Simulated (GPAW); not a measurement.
Planning a run of GPAW 26.7.0 on GeSe (puckered monolayer (GeS type)). The input:

```python
import json
import numpy as np
from gpaw.mpi import world
from gpaw.response.g0w0 import G0W0

gw = G0W0('full.gpw',
    filename='gw',
    kpts=[0, 2, 8],
    bands=(8, 12),
    ecut=48,
    nbands=170,
    truncation='2D',
    integrate_gamma='sphere',
    q0_correction=True,
    frequencies={'type': 'nonlinear', 'domega0': 0.15, 'omega2': 15.0},
    eta=0.1,
    nblocksmax=True)
gw.calculate()
res = {mode: {k: v for k, v in r.items() if k != 'sigma_eskwn'}
       for mode, r in gw.all_results.items()}

if world.rank == 0:
    with open('result.json', 'w') as f:
        json.dump(res, f, default=lambda x: x.tolist())
```

```sh
mpirun -n 16 gpaw python run.py
```

The stored states that it reads are on a 4×6×1 mesh. The cell holds 4 atoms: 2 Ge and 2 Se. Cell: a = 4.243 Å, b = 3.979 Å, c = 13.400 Å, α = 90.0°, β = 90.0°, γ = 90.0°. Vacuum lies along c.

**Question.** Estimate wall time and host memory on 16 MPI ranks of Arm Neoverse V2, shared host.

It took 37 s; on shared hardware allow 19 s to 75 s. Peak host memory was 4.9 GiB.

The screening grows as filled bands × empty bands × pairs of k points, times the square of the screening basis for the matrix.

[Paths, hosts, dates, memory and timing lines, banners, echoed tables and standing remarks are left out of the program output.]

[Logs are printed without paths, hosts, clocks, repeated set-up lines and the standing remarks that a program may print on its own settings, such as how far it seeks lower states.]

[Runs of the session that timed out or met a known fault of the program may be left out.]

[Hosts, paths, dates, database ids (printed as entryN), source tags and the programs' standing remarks are cut or masked in the printed files.]
